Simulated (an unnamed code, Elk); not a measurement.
# Bonding as seen by X-rays: Cu2Ni

Structure refinements treat a crystal as free atoms side by side. For a made-up structure of Cu2Ni (cell and positions from a PBE relaxation) the runs below show what the calculated density changes in F(hkl).

Main program and level: Elk 11.2.3 (patched build); DFT, PBE, all-electron APW+lo, Dirac cores, scalar-relativistic bands, static density, no spin.

The structure was built from a prototype and need not be the compound's stable phase.

## (1) The structure

Symmetry: Amm2, No. 38, orthorhombic system. The conventional cell has a = 4.171 Å, b = 2.530 Å, c = 13.114 Å, α = 90.00°, β = 90.00°, γ = 90.00°. Nearest to Cu lie 8 Cu at 2.53 to 2.55 Å and 4 Ni at 2.54 to 2.55 Å. Nearest to Cu lie 6 Cu at 2.51 to 2.53 Å and 6 Ni at 2.54 Å. Nearest to Cu lie 8 Cu at 2.52 to 2.55 Å and 4 Ni at 2.55 Å. Nearest to Cu lie 10 Cu at 2.51 to 2.55 Å and 2 Ni at 2.55 Å. Ni has 4 Ni at 2.48 to 2.53 Å and 8 Cu at 2.54 to 2.55 Å nearest. Nearest to Ni lie 4 Ni at 2.48 to 2.53 Å and 8 Cu at 2.54 to 2.55 Å. Farther neighbours are not listed.

As a file:

```cif
data_structure
_symmetry_space_group_name_H-M 'P 1'
_symmetry_Int_Tables_number 1
_cell_length_a 4.1713
_cell_length_b 6.6780
_cell_length_c 6.6780
_cell_angle_alpha 21.843
_cell_angle_beta 90.000
_cell_angle_gamma 90.000
_cell_volume 69.21
loop_
_atom_site_label
_atom_site_type_symbol
_atom_site_fract_x
_atom_site_fract_y
_atom_site_fract_z
_atom_site_occupancy
Cu1 Cu 0.50000 0.55498 0.55498 1
Cu2 Cu 0.00000 0.33312 0.33312 1
Cu3 Cu 0.00000 0.66713 0.66713 1
Cu4 Cu 0.00000 0.99832 0.99832 1
Ni5 Ni 0.50000 0.22313 0.22313 1
Ni6 Ni 0.50000 0.88582 0.88582 1
```

## (2) Ground state and structure factors

An all-electron density is needed, since X-rays see the cores too. Task 0 finds the density and task 195 Fourier-transforms it; tshift is off so that phases refer to the origin typed.

elk.in

```
tasks
  0
  195

xctype
  20

spinpol
  .false.

rgkmax
  7.0

gmaxvr
  14.0

lmaxo
  7

lmaxapw
  8

swidth
  0.002

tshift
  .false.

ramdisk
  .false.

hmaxvr
  5.5

maxscl
  120

epspot
  1e-06

sppath
  './'

avec
  7.88265484063 -0.00000000000 -0.00000000000
  -0.00000000000 2.39093572652 12.39104727712
  0.00000000000 -2.39093572652 12.39104727712

atoms
  2
  'Cu.in'
  4
  0.5000000000 0.5549796732 0.5549796732   0.000000 0.000000 0.000000
  -0.0000000000 0.3331176792 0.3331176792   0.000000 0.000000 0.000000
  0.0000000000 0.6671306842 0.6671306842   0.000000 0.000000 0.000000
  -0.0000000000 0.9983242648 0.9983242648   0.000000 0.000000 0.000000
  'Ni.in'
  2
  0.5000000000 0.2231280512 0.2231280512   0.000000 0.000000 0.000000
  0.5000000000 0.8858196475 0.8858196475   0.000000 0.000000 0.000000

ngridk
  6 9 9
```

Launch:

```console
$ OMP_NUM_THREADS=4 elk
```

Numbers of over 12 decimals in the logs are rounded to 6 here.

What it wrote:

```text
┌─────────────────────────┐
│ Elk code version 11.2.3 │
└─────────────────────────┘

All units are atomic (Hartree, Bohr, etc.)

┌─────────────────────────────────────────────────┐
│ Ground-state run starting from atomic densities │
└─────────────────────────────────────────────────┘

Lattice vectors :
   7.882654841      -0.000000000      -0.000000000
  -0.000000000       2.390935727       12.39104728
   0.000000000      -2.390935727       12.39104728

Reciprocal lattice vectors :
  0.7970899950       0.000000000       0.000000000
   0.000000000       1.313959476      0.2535372986
   0.000000000      -1.313959476      0.2535372986

Unit cell volume      :    467.0661802
Brillouin zone volume :   0.5310815125

Muffin-tin inner radius fraction :   0.1000000000E-01

Nuclei treated as point charges

Species : 1 (Cu)
 parameters loaded from : Cu.in
 name : copper
 nuclear charge    :   -29.00000000
 electronic charge :    29.00000000
 atomic mass :    115837.2717
 muffin-tin radius :    2.345588668
 number of radial points in muffin-tin :    993
 inner part over the whole radius :   0.9960091463E-02
 number on inner part of muffin-tin    :    701
 approximate nuclear radius :   0.7406004541E-04
 number of mesh points to nuclear radius :    336
 atomic positions (lattice), magnetic fields (Cartesian) :
  1 :   0.50000000  0.55497967  0.55497967    0.00000000  0.00000000  0.00000000
  2 :   0.00000000  0.33311768  0.33311768    0.00000000  0.00000000  0.00000000
  3 :   0.00000000  0.66713068  0.66713068    0.00000000  0.00000000  0.00000000
  4 :   0.00000000  0.99832426  0.99832426    0.00000000  0.00000000  0.00000000

Species : 2 (Ni)
 parameters loaded from : Ni.in
 name : nickel
 nuclear charge    :   -28.00000000
 electronic charge :    28.00000000
 atomic mass :    106991.5231
 muffin-tin radius :    2.318730761
 number of radial points in muffin-tin :    993
 inner part over the whole radius :   0.9888620699E-02
 number on inner part of muffin-tin    :    700
 approximate nuclear radius :   0.7325707712E-04
 number of mesh points to nuclear radius :    335
 atomic positions (lattice), magnetic fields (Cartesian) :
  1 :   0.50000000  0.22312805  0.22312805    0.00000000  0.00000000  0.00000000
  2 :   0.50000000  0.88581965  0.88581965    0.00000000  0.00000000  0.00000000

Total number of atoms per unit cell :    6
Total muffin-tin volume :    320.6647858
 ratio of muffin-tin to unit cell volume :   0.6865510699

Spin treatment :
 spin-unpolarised

Number of Bravais lattice symmetries :    8
Number of crystal symmetries         :    4
Crystal has no inversion symmetry
Complex Hermitian eigensolver will be used

k-point grid :      6     9     9
k-point offset :    0.000000000       0.000000000       0.000000000
k-point set is reduced with full crystal symmetry group
Total number of k-points :      180

Muffin-tin radius times maximum |G+k| :    7.000000000
 using average radius
Maximum |G+k| for APW functions       :    2.995759674
Maximum (1/2)|G+k|²                   :    4.487288013
Maximum |G| for potential and density :    14.00000000
Constant for pseudocharge density :    8
 order of it for each species :   15  15
 order of it for pair densities of each species (exact exchange by exxq0 0: 16) :   10   9
Radial integration step length :    1

G-vector grid sizes :     36    60    60
Number of G-vectors :    21659

Maximum angular momentum used for
 APW functions            :    8
 outer part of muffin-tin :    7
 inner part of muffin-tin :    2

Total nuclear charge    :   -172.0000000
Total core charge       :    72.00000000
Total valence charge    :    100.0000000
Total excess charge     :    0.000000000
Total electronic charge :    172.0000000

Effective Wigner radius, rₛ :   0.8654735274

Number of empty states         :     24
Total number of valence states :     75
Total number of core states    :     72

Third-order local-orbitals added for an l without core states : T
Total number of local-orbitals :    132

[...]
xc potential                :     -473.84962720886
 exchange                    :     -386.30058234291
 correlation                 :     -8.281823
 electron entropic           :    -0.29009612876867E-02
 total energy                :     -9658.5415474320

Density of states at Fermi energy :    225.6375026
 (states/Hartree/unit cell)

Estimated indirect band gap :   0.6206409598E-04
 from k-point 87 to k-point 56
Estimated direct band gap   :   0.1961063707E-02
 at k-point 56

Charges :
 core                        :    72.00000000
 valence                     :    100.0000000
 interstitial                :    5.880363779
 muffin-tins (core leakage)
  species : 1 (Cu)
[...]
species : 2 (Ni)
[...]
total in muffin-tins        :    166.1196362
 total calculated charge     :    171.9980975
 total charge                :    172.0000000
 error                       :   0.1902473927E-02

RMS change in Kohn-Sham potential (target) :    1.149476807     (  0.1000000000E-05)
Absolute change in total energy (target)   :    1.271746417     (  0.1000000000E-03)

[... loops 3 to 49 left out ...]

┌──────────────────┐
│ Loop number : 50 │
└──────────────────┘

Energies :
 Fermi                       :     0.249190
 sum of occupied eigenvalues :     -5537.7890160199
 electron kinetic            :      9823.6149413276
 core electron kinetic       :      8768.0099289977
 Coulomb                     :     -19087.603164302
 Coulomb potential           :     -14844.524444928
 nuclear-nuclear             :     -1667.6433786936
 electron-nuclear            :     -20059.339454654
 Hartree                     :      2639.3796690457
 Madelung                    :     -11665.340941838
 xc potential                :     -516.87951241920
 exchange                    :     -389.48861229420
 correlation                 :     -8.282481
 electron entropic           :    -0.11663698484518E-02
 total energy                :     -9661.7604828517

Density of states at Fermi energy :    84.28024200
 (states/Hartree/unit cell)

Estimated indirect band gap :   0.5405356387E-03
 from k-point 137 to k-point 31
Estimated direct band gap   :   0.4317296986E-02
 at k-point 127

Charges :
 core                        :    72.00000000
 valence                     :    100.0000000
 interstitial                :    4.910429588
 muffin-tins (core leakage)
  species : 1 (Cu)
[...]
species : 2 (Ni)
[...]
total in muffin-tins        :    167.0895704
 total calculated charge     :    171.9982327
 total charge                :    172.0000000
 error                       :   0.1767268858E-02

RMS change in Kohn-Sham potential (target) :   0.9382027374E-06 (  0.1000000000E-05)
Absolute change in total energy (target)   :   0.5027579391E-05 (  0.1000000000E-03)

Convergence targets achieved

┌──────────────────┐
│ Loop number : 51 │
└──────────────────┘

Energies :
 Fermi                       :     0.249190
 sum of occupied eigenvalues :     -5537.7890132649
 electron kinetic            :      9823.6149430985
 core electron kinetic       :      8768.0099293431
 Coulomb                     :     -19087.603165385
 Coulomb potential           :     -14844.524443941
 nuclear-nuclear             :     -1667.6433786936
 electron-nuclear            :     -20059.339457786
 Hartree                     :      2639.3796710947
 Madelung                    :     -11665.340943415
 xc potential                :     -516.87951242287
 exchange                    :     -389.48861237430
 correlation                 :     -8.282481
 electron entropic           :    -0.11663696641235E-02
 total energy                :     -9661.7604822438

Density of states at Fermi energy :    84.28022881
 (states/Hartree/unit cell)

Estimated indirect band gap :   0.5405347914E-03
 from k-point 53 to k-point 31
Estimated direct band gap   :   0.4317307497E-02
 at k-point 127

Charges :
 core                        :    72.00000000
 valence                     :    100.0000000
 interstitial                :    4.910429578
 muffin-tins (core leakage)
  species : 1 (Cu)
[...]
atom 4                    :    28.19730277     (  0.2154138033E-03)
  species : 2 (Ni)
   atom 1                    :    27.14018266     (  0.4300012044E-03)
   atom 2                    :    27.13762149     (  0.4297469724E-03)
 total in muffin-tins        :    167.0895704
 total calculated charge     :    171.9982327
 total charge                :    172.0000000
 error                       :   0.1767268831E-02

┌──────────────────────────────┐
│ Self-consistent loop stopped │
└──────────────────────────────┘

Warning : core states of species 1 leak from the muffin-tin :   0.2154138033E-03

Warning : core states of species 2 leak from the muffin-tin :   0.4300012044E-03

Wrote STATE.OUT
```

Run time: 8.5 min. Hardware: 4 threads of Intel Xeon Platinum 8375C at 2.90GHz (Ice Lake), shared host; peak memory 0.24 GiB.

SFACRHO.OUT:

```text

h k l indices transformed by vhmat matrix:
   1.000000000       0.000000000       0.000000000    
   0.000000000       1.000000000       0.000000000    
   0.000000000       0.000000000       1.000000000    

      h      k      l  multipl.   |H|            Re(F)            Im(F)           |F|

      0      0      0      1   0.0000000       172.00000      0.27394643E-17   172.00000    
      0      1      1      1  0.50707460     -0.45142824     -0.59835771      0.74954613    
      0     -1     -1      1  0.50707460     -0.45142824      0.59835771      0.74954613    
      1      0      0      2  0.79708999       1.9895648      0.89560119E-14   1.9895648    
     -1     -1     -1      2  0.94471007     -0.57393790E-01  0.67714559      0.67957354    
     -1      1      1      2  0.94471007     -0.57393790E-01 -0.67714559      0.67957354    
      0     -2     -2      1   1.0141492      0.66085079      -1.9826643       2.0898999    
      0      2      2      1   1.0141492      0.66085079       1.9826643       2.0898999    
     -1     -2     -2      2   1.2899035      0.15474512E-01   4.0687249       4.0687543    
      1      2      2      2   1.2899035      0.15474512E-01  -4.0687249       4.0687543    
      0     -1      0      2   1.3381968      -1.3161452      0.83831792       1.5604535    
      0      1      0      2   1.3381968      -1.3161452     -0.83831792       1.5604535    
      0      2      1      2   1.5182292       33.323426      -55.761941       64.960332    
      0     -1     -2      2   1.5182292       33.323426       55.761941       64.960332    
      0     -3     -3      1   1.5212238       36.179609      -55.468259       66.224556    
      0      3      3      1   1.5212238       36.179609       55.468259       66.224556    
      1      0     -1      4   1.5576017       1.4630358     -0.31565281       1.4966999    
     -1      0      1      4   1.5576017       1.4630358      0.31565281       1.4966999
```

Elk indexes on the primitive cell of elk.in and gives |H| = 4π sin θ/λ in inverse bohr. Below, one row stands for each form hkl of the conventional cell (m members, Friedel mates merged), F is for one primitive cell and the density is static (no thermal factor). Free-atom factors are Waasmaier and Kirfel's, and R is Σm||F|−|F'||/Σm|F|.

```tsv
hkl	m	sin θ/λ (Å⁻¹)	abs F, DFT	neutral atoms	diff.	abs of complex diff.
002	2	0.076	0.750	0.545	+0.204	0.212
100	2	0.120	1.990	2.678	-0.689	0.689
102	4	0.142	0.680	0.990	-0.311	0.388
004	2	0.152	2.090	2.455	-0.365	0.367
104	4	0.194	4.069	4.422	-0.353	0.358
011	4	0.201	1.560	1.909	-0.348	0.354
013	4	0.228	64.960	65.702	-0.742	0.897
006	2	0.229	66.225	66.983	-0.759	0.902
111	8	0.234	1.497	1.789	-0.293	0.295
200	2	0.240	128.219	129.809	-1.590	1.590
202	4	0.252	0.287	0.139	+0.148	0.236
113	8	0.258	107.888	109.249	-1.361	1.381
106	4	0.258	106.952	108.310	-1.358	1.378
015	4	0.275	0.240	0.362	-0.122	0.236
```

## (3) The highest occupied states alone

An energy window below the Fermi level keeps the highest occupied states, to see at which angles they scatter; shallow core shells can lie inside it and anion s states outside. No new self-consistency is needed.

elk.in: that of step 2 with these lines changed.

```diff
@@ -1,3 +1,2 @@
 tasks
-  0
   195
@@ -40,2 +39,5 @@
 
+wsfac
+  -0.118300 0.549190
+
 sppath
```

Launch:

```console
$ OMP_NUM_THREADS=4 elk
```

What it wrote:

```text
┌─────────────────────────────────┐
│ Elk code version 11.2.3 started │
└─────────────────────────────────┘

Info(readinput): the functional depends on the density's gradient
 muffin-tin radial points multiplied by    2.00000
 (not where nrmtscf is given)

┌────────────────────┐
│ Current task : 195 │
└────────────────────┘
Info(checkmt): changed muffin-tin radius of species 1 (Cu) from   2.4000 to   2.3456
Info(checkmt): changed muffin-tin radius of species 2 (Ni) from   2.4000 to   2.3187

Info(sfacrho): density structure factors written to SFACRHO.OUT

 Energy window :  -0.1183000000      0.5491900000

┌──────────────────┐
│ Elk code stopped │
└──────────────────┘
```

Run time: 10 s. Hardware: 4 threads; peak memory 0.19 GiB.

States within 10 eV below the Fermi level hold 64.00 electrons; any levels below the window count with the cores. Their amplitudes can exceed the total, where window and core parts have opposite phase:

```tsv
hkl	sin θ/λ (Å⁻¹)	abs F, window	abs F, all
002	0.076	0.374	0.750
100	0.120	1.886	1.990
102	0.142	0.806	0.680
004	0.152	1.216	2.090
104	0.194	1.754	4.069
011	0.201	1.037	1.560
013	0.228	17.246	64.960
006	0.229	17.548	66.225
111	0.234	0.986	1.497
200	0.240	33.044	128.219
```

## (4) Another functional

The difference from free atoms is small, so it is set against the change that LDA (Perdew-Wang) makes.

elk.in: that of step 3 with these lines changed.

```diff
@@ -1,2 +1,3 @@
 tasks
+  0
   195
@@ -4,3 +5,3 @@
 xctype
-  20
+  3
 
@@ -39,5 +40,2 @@
 
-wsfac
-  -0.118300 0.549190
-
 sppath
```

Launch:

```console
$ OMP_NUM_THREADS=4 elk
```

What it wrote:

```text
┌─────────────────────────┐
│ Elk code version 11.2.3 │
└─────────────────────────┘

All units are atomic (Hartree, Bohr, etc.)

┌─────────────────────────────────────────────────┐
│ Ground-state run starting from atomic densities │
└─────────────────────────────────────────────────┘

Lattice vectors :
   7.882654841      -0.000000000      -0.000000000
  -0.000000000       2.390935727       12.39104728
   0.000000000      -2.390935727       12.39104728

Reciprocal lattice vectors :
  0.7970899950       0.000000000       0.000000000
[...]
species : 2 (Ni)
   atom 1                    :    27.14804933     (  0.4478274243E-03)
   atom 2                    :    27.14553716     (  0.4475730512E-03)
 total in muffin-tins        :    167.1390956
 total calculated charge     :    171.9981905
 total charge                :    172.0000000
 error                       :   0.1809467612E-02

┌──────────────────────────────┐
│ Self-consistent loop stopped │
└──────────────────────────────┘

Warning : core states of species 1 leak from the muffin-tin :   0.2223313770E-03

Warning : core states of species 2 leak from the muffin-tin :   0.4478274243E-03

Wrote STATE.OUT
[key lines of the parts left out:]
total energy                :     -9646.6842303717
```

Run time: 4.2 min. Hardware: 4 threads; peak memory 0.19 GiB; 16 min of CPU time.

Against the first run R = 0.05 %; the largest change is -0.093 at 020.

## (5) Basis size

A smaller basis shows how fast F responds to it; the change is likely larger than the basis error of the first run, but doesn't show convergence.

elk.in: that of step 4 with these lines changed.

```diff
@@ -5,3 +5,3 @@
 xctype
-  3
+  20
 
@@ -11,3 +11,3 @@
 rgkmax
-  7.0
+  5.5
```

Launch:

```console
$ OMP_NUM_THREADS=4 elk
```

What it wrote:

```text
┌─────────────────────────┐
│ Elk code version 11.2.3 │
└─────────────────────────┘

All units are atomic (Hartree, Bohr, etc.)

┌─────────────────────────────────────────────────┐
│ Ground-state run starting from atomic densities │
└─────────────────────────────────────────────────┘

Lattice vectors :
   7.882654841      -0.000000000      -0.000000000
  -0.000000000       2.390935727       12.39104728
   0.000000000      -2.390935727       12.39104728

Reciprocal lattice vectors :
  0.7970899950       0.000000000       0.000000000
[...]
species : 2 (Ni)
   atom 1                    :    27.09535973     (  0.4295238600E-03)
   atom 2                    :    27.09278647     (  0.4292712702E-03)
 total in muffin-tins        :    166.8654894
 total calculated charge     :    171.9978153
 total charge                :    172.0000000
 error                       :   0.2184726579E-02

┌──────────────────────────────┐
│ Self-consistent loop stopped │
└──────────────────────────────┘

Warning : core states of species 1 leak from the muffin-tin :   0.2155995370E-03

Warning : core states of species 2 leak from the muffin-tin :   0.4295238600E-03

Wrote STATE.OUT
[key lines of the parts left out:]
total energy                :     -9661.5188459722
```

The job ended after 7.2 min (4 threads; peak memory 0.23 GiB; 28 min of CPU time).

Against the first run R = 0.05 %; the largest change is +0.162 at 019.

## (6) Settings against the effect

```tsv
run	R against the first run (%)	R against neutral atoms, low angle (%)	wall time
PBE, rgkmax 7	0.00	1.77	8.5 min
LDA (Perdew-Wang)	0.05	1.81	4.2 min
rgkmax 5.5	0.05	1.81	7.2 min
```

## (7) Results

| Item | Value |
| --- | --- |
| R against neutral atoms, sin θ/λ < 0.3 Å⁻¹ | 1.77 % |
| R against neutral atoms, 0.3 to 0.72 Å⁻¹ | 0.43 % |

What this shows: Independent neutral atoms miss the calculated amplitudes by R = 1.77 % below 0.3 Å⁻¹ and 0.43 % from there to 0.72 Å⁻¹; by shells, 36.95 % below 0.15 Å⁻¹ (3 forms), 1.63 % 0.15 to 0.3 (13 forms), 0.59 % 0.3 to 0.45 (26 forms), 0.39 % above 0.45 (107 forms). Bonding, aspherical density and the tables' own atoms all enter these figures, and the runs don't part them. The largest change of an amplitude is -1.59 electrons, at 200. R counts amplitudes alone; phases shift too. Weak lines can change much in proportion: 202 goes from 0.14 to 0.29. The window's part falls from 64.0 electrons at the origin to at most 13.68 between 0.45 and 0.72 Å⁻¹, where compact states inside the window still scatter. Below 0.3 Å⁻¹ the changes that finished (LDA (Perdew-Wang) and rgkmax 5.5) move F by R = 0.05 % at most, against the 1.77 % that separates it from free atoms. The k-mesh has no finished test. These runs have no spin, though d or f shells may be open. Part of the difference isn't bonding: the tables are fits to free atoms and ions calculated by other methods than this functional. Thermal motion, anomalous dispersion and extinction are left out.

[Logs are printed without paths, hosts, clocks, repeated set-up lines and the standing remarks that a program may print on its own settings, such as how far it seeks lower states.]

[Hosts, paths, dates, database ids (printed as entryN), source tags and the programs' standing remarks are cut or masked in the printed files.]
